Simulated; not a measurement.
Records of electronic-structure calculations.

**BaPbS3 (model cell, started as cubic perovskite with Pb in the octahedra): the cell at rest**

Symmetry: Pm-3m, No. 221, cubic system. The conventional cell has a = 5.156 Å, b = 5.156 Å, c = 5.156 Å, α = 90.00°, β = 90.00°, γ = 90.00°. Nearest to Ba lie 12 S at 3.65 Å. Nearest to Pb lie 6 S at 2.58 Å. S has 2 Pb at 2.58 Å and 4 Ba at 3.65 Å nearest. Farther neighbours and most contacts between anions are not listed.

```
Ba Pb S
1.0
     5.15598    0.00000    0.00000
     0.00000    5.15598    0.00000
     0.00000    0.00000    5.15598
Ba Pb S
1 1 3
Direct
  0.00000 0.00000 0.00000
  0.50000 0.50000 0.50000
  0.50000 0.50000 0.00000
  0.50000 0.00000 0.50000
  0.00000 0.50000 0.50000
```

* method: DFT PBEsol, scalar-relativistic, plane waves, PAW; PAW set soft_1
* program: unnamed code
* settings of one run: cutoff 420 eV, 8×8×8 k-mesh, Methfessel-Paxton occupations, smearing width 0.2 eV, PAW set soft 1
* cost: 3 runs, 17 s in all on 4 threads of Arm Neoverse V2, shared host (the runs of this entry)
* notes: The structure was built from a prototype and need not be the compound’s stable phase. Spin-orbit coupling is left out, which can matter for the heavy elements here. The PAW files were made for PBE and serve the other functionals too. The starting cell was built on a prototype and not taken from a measurement, so the phase need not exist.
* space group after relaxation (within 0.01 Å): Pm-3m
* lattice constant a: 5.156 Å
* lattice constant b: 5.156 Å
* lattice constant c: 5.156 Å
* volume per atom: 27.4 Å³

The forces vanish by symmetry and the pressure is 0.004 GPa, within the tolerances set. The cell now holds 27.41 Å³/atom. The relaxation keeps the symmetry of its start, so it says nothing on stability against lower symmetry.

[Logs are printed without paths, hosts, clocks, repeated set-up lines and the standing remarks that a program may print on its own settings, such as how far it seeks lower states.]

[Hosts, paths, dates, database ids (printed as entryN), source tags and the programs' standing remarks are cut or masked in the printed files.]
